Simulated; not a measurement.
# Calculated records

```json
{"subject": "The W2NS2 MXene monolayer under a gate", "lattice_ang": [[2.9509, -0.0, -0.0], [-1.4754, 2.5555, 0.0], [0.0, 0.0, 42.1412]], "atoms": [["S", 0.3333, 0.6667, 0.4271], ["W", 0.6667, 0.3333, 0.4666], ["N", 0.0, 1.0, 0.5], ["W", 0.3333, 0.6667, 0.5334], ["S", 0.6667, 0.3333, 0.5729]], "method": "plane-wave DFT, PBEsol-D3(BJ), built-in PAW (and 2 further levels or steps)", "program": "unnamed code", "settings_of_one_run": "cutoff 420 eV, 42×42×1 k-mesh, Fermi-Dirac occupations, smearing width 0.05 eV, 1 layers, stack W2NS2 MXene monolayer, gates one, above, added electrons 0, PAW set soft 2, distance from the layer to a gate 4 Å", "cost": "11 runs, 15 min in all on 4 threads of Arm Neoverse V1, shared host (the runs of this entry)", "notes": "The program’s warnings: xc potential rough in thin density. The first relaxation ran with spin and lost its moment, and the later runs have none; other magnetic states were not tried. Spin-orbit coupling is left out, which matters for the bands of elements this heavy. The MXene’s terminations sit over the metal atoms of its far layer; the site over carbon or nitrogen, which some compounds prefer, was not run.", "results": {"gap_with_uncharged_gates": "none", "gate_voltage_at_11x1e13_holes_per_cm2": "-6.15 V", "gate_voltage_at_6x1e13_electrons_per_cm2": "+3.26 V", "total_capacitance_near_9x1e13_holes_per_cm2": "2.84 µF/cm²"}}
```

[Logs are printed without paths, hosts, clocks, repeated set-up lines and the standing remarks that a program may print on its own settings, such as how far it seeks lower states.]

[Hosts, paths, dates, database ids (printed as entryN), source tags and the programs' standing remarks are cut or masked in the printed files.]

[Maps of the electrostatic potential energy from the program leave out the sawtooth potential of an applied field or a dipole correction, so their vacuum need not be flat; planar profiles and work functions include it.]
